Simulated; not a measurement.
# BeSe (model cell, started as wurtzite): from the cell to its phonons, part 2 of 2

Wanted: vibrations and spectra of BeSe (model cell, started as wurtzite); the cell is already relaxed. After the zone centre comes a 3×3×2 q mesh on a 6×6×4 k mesh.

DFT PBEsol, scalar-relativistic, plane waves, PAW.

So far. Step 2 (Modes at Γ): Before it was imposed, the acoustic sum rule was missed by 2.6e-4 eV/Å² and the charge sum rule by 0.011 e. Small misses are needed for a sound result but don't prove that mesh and cutoff are converged. The lowest optical mode is real, 95.1 cm⁻¹.

The structure was built from a prototype and need not be the compound's stable phase.

## (3) Response at finite wavevector

Stability and thermal properties need the whole zone. Linear response on a 3×3×2 q mesh gives force constants as far as a supercell of that size would, and the tensors from the zone-centre run are typed in so that the long-range dipole term is interpolated apart.

File input.yaml:

```yaml
crystal:
  lattice:
    - [3.616498571, 0.0, 0.0]
    - [-1.8082492855, 3.1319796352, 0.0]
    - [0.0, 0.0, 5.9620275777]
  atoms:
    - { symbol: Be, position: [0.3333333333, 0.6666666667, 0.0005601899] }
    - { symbol: Be, position: [0.6666666667, 0.3333333333, 0.5005601899] }
    - { symbol: Se, position: [0.3333333333, 0.6666666667, 0.3744398101] }
    - { symbol: Se, position: [0.6666666667, 0.3333333333, 0.8744398101] }
kpoints:
  mp_grid: { grid: [6, 6, 4] }
hamiltonian:
  xc: pbesol
scf:
  occupations: { method: fixed }
output:
  eigenvalues: true
phonons:
  method: dfpt
  qmesh: [3, 3, 2]
  temperatures: { t_max: 1000, t_step: 50 }
  qpath:
    path:
      - [[0.0, 0.0, 0.0], [0.5, 0.0, 0.0], [0.33333333, 0.33333333, 0.0], [0.0, 0.0, 0.0], [0.0, 0.0, 0.5], [0.5, 0.0, 0.5], [0.33333333, 0.33333333, 0.5], [0.0, 0.0, 0.5]]
      - [[0.5, 0.0, 0.5], [0.5, 0.0, 0.0]]
      - [[0.33333333, 0.33333333, 0.5], [0.33333333, 0.33333333, 0.0]]
    npoints: 10
  non_analytic_term:
    high_frequency_dielectric_tensor: [[6.0621, 0.0, 0.0], [0.0, 6.0621, 0.0], [0.0, 0.0, 6.2356]]
    born_effective_charges:
      - { species: Be, tensor: [[1.4553, 0.0, 0.0], [0.0, 1.4553, 0.0], [0.0, 0.0, 1.5658]] }
      - { species: Be, tensor: [[1.4553, 0.0, 0.0], [0.0, 1.4553, 0.0], [0.0, 0.0, 1.5658]] }
      - { species: Se, tensor: [[-1.4553, 0.0, 0.0], [0.0, -1.4553, 0.0], [0.0, 0.0, -1.5658]] }
      - { species: Se, tensor: [[-1.4553, 0.0, 0.0], [0.0, -1.4553, 0.0], [0.0, 0.0, -1.5658]] }
    source: "zone-centre run at this cell"
```

Run with:

```
$ dft run input.yaml --threads 4 --pin off --max-ram 7168MiB --backend cpu --events-out ev --progress --plain --runs-dir out
```

Numbers of over 12 decimals in the logs are rounded to 6 here.

Output:

```text
Warning: phonons: the dynamical matrix that this run interpolates holds no multipole term above the dipole-dipole one, and a site of this crystal is no centre of inversion, so its interpolated transverse optical and acoustic branches and sound speeds can stay off near Gamma, and the density of states and the thermodynamics with them. What a run solves at a wave vector of phonons.qpoints, Gamma apart, where the deck admits one, is free of this, and under fd what a larger phonons.supercell samples
[...]
Crystal: 4 atoms, lattice volume = 67.531 Å³
Basis set: ecut = 420 eV, 1303 PW (Γ), exchange–correlation on 50×50×80 points (8 copies of the dense FFT grid, shifted against one another)
Bands: 22, of which v1, the nominal top of the filled ones, is band 18 counted from 1 (17 counted from 0)
Symmetry: 12 space group operations
k-points: 21 of 144 (time reversal used)
[...]
SCF iter   1: F=—  HF=-11032.299436 eV  |F-HF|=—  |Δ(HF+E_count)|=         —  Δρ=1.98e-3  dr2=3.73e-3  ethr=1.77e-3  ⟨swp⟩=5.2  Hψ=1932  notcnv=0  defer=28
[...]
SCF iter   9: F=-11032.298074 eV  HF=-11032.298074 eV  |F-HF|=1.82e-12  |Δ(HF+E_count)|=    0.00e0  Δρ=3.08e-8  dr2=5.61e-13  ethr=1.00e-12  ⟨swp⟩=6.7  Hψ=2445  notcnv=0
SCF 1 converged in 9 iterations: F = -11032.298074 eV  dr2 = 5.61e-13
[...]
NSCF: frozen V_eff on 21 k-points
[...]
DFPT response loops at q = (0, 0, 0) (fractional): preconditioner auto → Resta (q_TF=auto, 2.457 Å⁻¹)  ε∞=4.4 (no band partly filled); β = 1.00, the filter's whole step (`scf.mixing.beta` (0.50) is not read by the response loops at its default; to damp them type it under 1.00, their step now; it binds the ground state too); Broyden in place of MSR1
[...]
SCF converged after 9 iterations
Free energy (F): -11032.298074 eV
[...]
Internal energy: -11032.298074 eV  (E = F + TS)
E sigma→0 (E₀):  -11032.298074 eV
Fermi energy:    7.090693 eV
[...]
--- Band table (eV; the first three rows and the last of 21) ---
  k-point 0: bands = [... 14 lower, 5.8866, 6.9218, 7.0907, 7.0907, 11.0585, 11.3003, 11.8351, 11.8351]
  k-point 1: bands = [... 14 lower, 6.0326, 6.0326, 6.8747, 6.8747, 11.1636, 11.7632, 12.0597, 12.0597]
  k-point 2: bands = [... 14 lower, 6.4202, 6.4202, 6.4202, 6.4202, 11.4536, 11.4536, 12.6629, 12.6629]
  k-point 20: bands = [... 14 lower, 2.9464, 2.9464, 5.3992, 5.3992, 11.5908, 11.5908, 13.1144, 13.1144]
--- Phonons (Γ-DFPT): 4 representative perturbations + reference (Σ response iterations 12) ---
  ASR residual: 2.780e-4 → 0.000e0 eV/Å²; symmetrization residual: 1.102e-6 eV/Å²
  ASR residual per site (eV/Å²): 2.78e-4 2.78e-4 2.34e-5 2.34e-5
[...]
--- Phonons (arbitrary-q DFPT): 6 irreducible q on the 3×3×2 mesh ---
  q = [0.0000, 0.0000, 0.0000] (star 1, of the zone-centre solve; hermiticity 2.03e-7, symmetrization 4.82e-12): -0.00 -0.00 0.00 95.13 95.13 219.75 488.03 488.03 504.35 511.12 511.12 562.39
  q = [0.0000, 0.0000, -0.5000] (star 1, 4 solved perturbations in 142 linear systems a pass and spin channel, the states on 47 of 144 k-point pairs; hermiticity 1.44e-6, symmetrization 1.93e-7): 73.65 73.65 73.65 73.65 159.44 159.44 500.22 500.22 500.22 500.22 566.50 566.50
  q = [0.0000, 0.3333, 0.0000] (star 6, 12 solved perturbations on 84 of 144 k-point pairs; hermiticity 1.21e-7, symmetrization 4.27e-8): 87.39 105.66 127.96 169.09 180.05 200.27 466.02 475.49 494.68 499.26 541.19 571.95
[...]
sum rule: each row above includes the acoustic sum rule's correction from the zone centre's row sums; it moved no ω² by more than (2.90 cm⁻¹)²
  mesh force constants: q→R imaginary residual 0.00e0; ASR residual 2.780e-4 → 0.000e0 eV/Å²; symmetrization residual 1.243e-14 eV/Å²
  interpolated dispersion: 94 rows × 12 modes
  density of states and harmonic sums: on the 21×21×12 q-mesh, interpolated from the force constants of a 3×3×2 supercell (with the dipole–dipole term of supplied tensors)
  largest difference from the sums on the solved wave vectors: F 3.60e-2 eV, S 5.03e-5 and C_V 1.43e-5 eV/K
  zero-point energy: 0.243491 eV/cell   skipped modes (ω ≤ 0): 3   left out of the sums: 4.72e-5 of the cell's modes: C_V's classical limit lies that fraction below 3 k_B per atom; for a crystal, a wire or a layer, F and S can be off by more, and a phonons.interpolated_qmesh denser along its periods is the remedy for the sampling
```

It took 91 s on 4 threads of Arm Neoverse V2, shared host; peak memory 0.65 GiB; 5.8 min of CPU time.

Numbers from this step:

```yaml
sum_rule_residual_before_enforcement: 2.78e-4 eV/Å²
lowest_frequency_on_the_path: 0 cm⁻¹
highest_frequency_on_the_path_or_at_a_solved_wavevector: 587.5 cm⁻¹
lowest_mode_on_the_q_mesh_acoustic_modes_at_gamma_apart: 73.65 cm⁻¹
```

Frequencies (cm⁻¹) solved at each irreducible wavevector; negative means imaginary. Frequencies by wavevector, by row:

```csv
q in reciprocal lattice units,star,mode 1,mode 2,mode 3,mode 4,mode 10,mode 11,mode 12
0 0 0,1,0,0,0,95.1,511.1,511.1,562.4
0 0 -0.5,1,73.7,73.7,73.7,73.7,500.2,566.5,566.5
0 0.3333 0,6,87.4,105.7,128,169.1,499.3,541.2,572
0 0.3333 -0.5,6,113.4,113.4,128.9,128.9,480.6,580.3,580.3
0.3333 0.3333 0,2,154.8,154.8,156.4,182.6,517.1,518.9,518.9
0.3333 0.3333 -0.5,2,119.2,119.2,172.5,172.5,489.3,554.8,554.8
```

Interpolated from a 3×3×2 q mesh, with the LO-TO term (at Γ the limit along the path; where Γ stands inside the path, tables give the limit on arrival). Phonon branches along the path, in cm⁻¹:

```csv
point,branch 1,branch 2,branch 3,branch 4,branch 9,branch 10,branch 11,branch 12
Γ,0,0,0,95,504,511,562,569
halfway,73,83,117,137,503,507,535,572
M,99,132,138,170,487,488,551,569
halfway,126,139,156,168,486,499,536,551
K,155,155,156,183,482,517,519,519
halfway,94,94,126,153,498,522,532,562
Γ,0,0,0,95,504,511,562,569
halfway,42,42,88,90,508,508,564,569
A,74,74,74,74,500,500,566,566
halfway,103,103,125,125,489,489,573,573
L,122,122,129,129,471,471,587,587
halfway,120,120,150,150,482,482,572,572
H,119,119,172,172,489,489,555,555
halfway,114,114,128,128,501,501,570,570
A,74,74,74,74,500,500,566,566
jump to L,122,122,129,129,471,471,587,587
halfway,106,127,134,152,479,483,569,580
M,99,132,138,170,487,488,551,569
jump to H,119,119,172,172,489,489,555,555
halfway,134,134,162,180,476,508,540,540
K,155,155,156,183,482,517,519,519
```

The phonon density of states has structure finer than the step of the table below, so its rows give means over 20 cm⁻¹, whole bins alone (the curve runs from 2.5 to 588 cm⁻¹). Peaks (cm⁻¹: height): 117.5: 0.0698, 202.5: 0.0773, 467.5: 0.120, 492.5: 0.0867, 572.5: 0.0772.

Tetrahedra on a 21×21×12 mesh, mean over bins of 5 cm-1. Interpolated from a 3×3×2 q mesh. The phonon density of states by wavenumber; means over each step:

```csv
wavenumber (cm⁻¹),phonon density of states (1/cm⁻¹/cell)
20,5.8e-4
40,0.00247
60,0.00636
80,0.0147
100,0.0364
120,0.0618
140,0.0490
160,0.0375
180,0.0250
200,0.0550
220,0.0111
240,0
260,0
280,0
300,0
320,0
340,0
360,0
380,0
400,0
420,0
440,0
460,0.0528
480,0.0726
500,0.0640
520,0.0122
540,0.0215
560,0.0458
```

The partial phonon density of states has structure finer than the step of the table below, so its rows give means over 20 cm⁻¹, whole bins alone (the curve runs from -10 to 615 cm⁻¹). Peaks (cm⁻¹: height): Be 465.6: 0.0868, 489.2: 0.0749, 567.8: 0.0598; Se 119.7: 0.0607, 202.2: 0.0644.

Phonopy on the run's constants, 19x19x9 mesh, Gaussian sigma 4.5 cm-1. Interpolated from a 3×3×2 q mesh. Table of partial phonon density of states by wavenumber; means over each step; values in 1/cm⁻¹/cell:

```csv
wavenumber (cm⁻¹),Be,Se
0,7.2e-6,5.6e-5
20,6.4e-5,5.7e-4
40,2.6e-4,0.00235
60,6.1e-4,0.00583
80,0.00135,0.0137
100,0.00306,0.0334
120,0.00478,0.0560
140,0.00357,0.0455
160,0.00236,0.0345
180,0.00112,0.0254
200,6.7e-4,0.0520
220,8.2e-5,0.0126
240,0,5.6e-6
260,0,0
280,0,0
300,0,0
320,0,0
340,0,0
360,0,0
380,0,0
400,0,0
420,0,0
440,1.9e-4,1.6e-5
460,0.0476,0.00409
480,0.0678,0.00578
500,0.0577,0.00498
520,0.0132,9.1e-4
540,0.0211,2.0e-4
560,0.0441,0.00105
580,0.0297,9.1e-4
600,5.8e-4,6.2e-6
```

Symmetry leaves 6 wavevectors to solve. The lowest mode among them, the acoustic zeros apart, lies at q = (0, 0, -0.5) and is real, 73.7 cm⁻¹.

## (4) Another isotope

An isotope changes the mass and not the force constants, so no new electronic calculation is needed; the shifts show which modes move this element.

The same force constants with the mass of Se changed from 78.971 to 81.917 u (phonopy, no LO-TO term). Both lists are sorted by frequency; levels can cross, so a row need not hold one and the same mode. Modes under 3 cm⁻¹ are left out. Isotope shifts, by row, the first 40 of 45 rows:

```csv
q,rank,natural mass (cm⁻¹),changed mass (cm⁻¹)
0 0 0,4,95.13,93.55
0 0 0,5,95.13,93.55
0 0 0,6,219.8,215.8
0 0 0,7,488,487.3
0 0 0,8,488,487.3
0 0 0,9,504.4,503.4
0 0 0,10,511.1,510.2
0 0 0,11,511.1,510.2
0 0 0,12,562.4,562.4
0 0 -0.5,1,73.65,72.43
0 0 -0.5,2,73.65,72.43
0 0 -0.5,3,73.65,72.43
0 0 -0.5,4,73.65,72.43
0 0 -0.5,5,159.4,156.7
0 0 -0.5,6,159.4,156.7
0 0 -0.5,7,500.2,499.4
0 0 -0.5,8,500.2,499.4
0 0 -0.5,9,500.2,499.4
0 0 -0.5,10,500.2,499.4
0 0 -0.5,11,566.5,566
0 0 -0.5,12,566.5,566
0 0.3333 0,1,87.39,85.94
0 0.3333 0,2,105.7,103.9
0 0.3333 0,3,128,125.8
0 0.3333 0,4,169.1,166.2
0 0.3333 0,5,180,177
0 0.3333 0,6,200.3,196.6
0 0.3333 0,7,466,465.4
0 0.3333 0,8,475.5,474.9
0 0.3333 0,9,494.7,494
0 0.3333 0,10,499.3,498.5
0 0.3333 0,11,541.2,541.1
0 0.3333 0,12,572,571.6
0 0.3333 -0.5,1,113.4,111.5
0 0.3333 -0.5,2,113.4,111.5
0 0.3333 -0.5,3,128.9,126.7
0 0.3333 -0.5,4,128.9,126.7
0 0.3333 -0.5,5,196.9,193.4
0 0.3333 -0.5,6,196.9,193.4
0 0.3333 -0.5,7,475.6,474.9
```

A mode of this element alone would shift by -1.81 %. The highest zone-centre frequency without the field goes from 562.4 to 562.4 cm⁻¹ (-0.0 %). The product of the frequency ratios over all optical modes at Γ is 0.941; the product rule, (m/m′)^(3k/2) (M′/M)^(3/2) with k = 2 such atoms and M the mass of the cell, gives 0.941.

## (5) Outcome

- space group (within 0.01 Å): P6_3mc
- volume per atom: 16.9 Å³
- gap on the k-mesh: 3.09 eV
- highest optical mode at the zone centre (no LO-TO term): 562 cm⁻¹
- top of the zone-centre spectrum with the field: 570 cm⁻¹
- lowest optical zone-centre mode: 95.1 cm⁻¹
- mean high-frequency dielectric constant: 6.12
- mean static dielectric constant: 7.67
- largest Born charge (third of the trace): 1.49 e
- lowest mode on the q mesh (acoustic modes at Γ apart): 73.7 cm⁻¹
- highest frequency on the path or at a solved wavevector: 588 cm⁻¹
- imaginary modes on the 3×3×2 q mesh: none

In words: The structure is a minimum as far as tested: no mode is imaginary at the 6 irreducible wavevectors of the 3×3×2 mesh, and the softest away from the acoustic zeros lies at 74 cm⁻¹. Without the field, the optical modes at Γ span 95 to 562 cm⁻¹. The highest mode in this list at Γ, 562.4 cm⁻¹, is mostly motion of Be (100 % of the kinetic energy). With the macroscopic field of the longitudinal modes the top of the zone-centre spectrum lies at 570 cm⁻¹, against 562 cm⁻¹ without it. Lattice motion raises the mean dielectric constant from 6.120 to 7.672. The strongest infrared line is at 511 cm⁻¹. Averaged over orientations, the strongest Raman line at 532 nm and 300 K is at 504 cm⁻¹, among the modes without the field; their longitudinal partners can be Raman active too. With the field response the log warns that the k mesh is coarse for the force constants too, so the frequencies may not be converged. The program warns that the interpolation holds no quadrupole term, so branches close to Γ can be off in this crystal. The starting cell was built on a prototype and not taken from a measurement, so the phase need not exist. These are harmonic frequencies at zero temperature: anharmonic shifts, linewidths and thermal expansion are left out.

[Logs are printed without paths, hosts, clocks, repeated set-up lines and the standing remarks that a program may print on its own settings, such as how far it seeks lower states.]

[Hosts, paths, dates, database ids (printed as entryN), source tags and the programs' standing remarks are cut or masked in the printed files.]
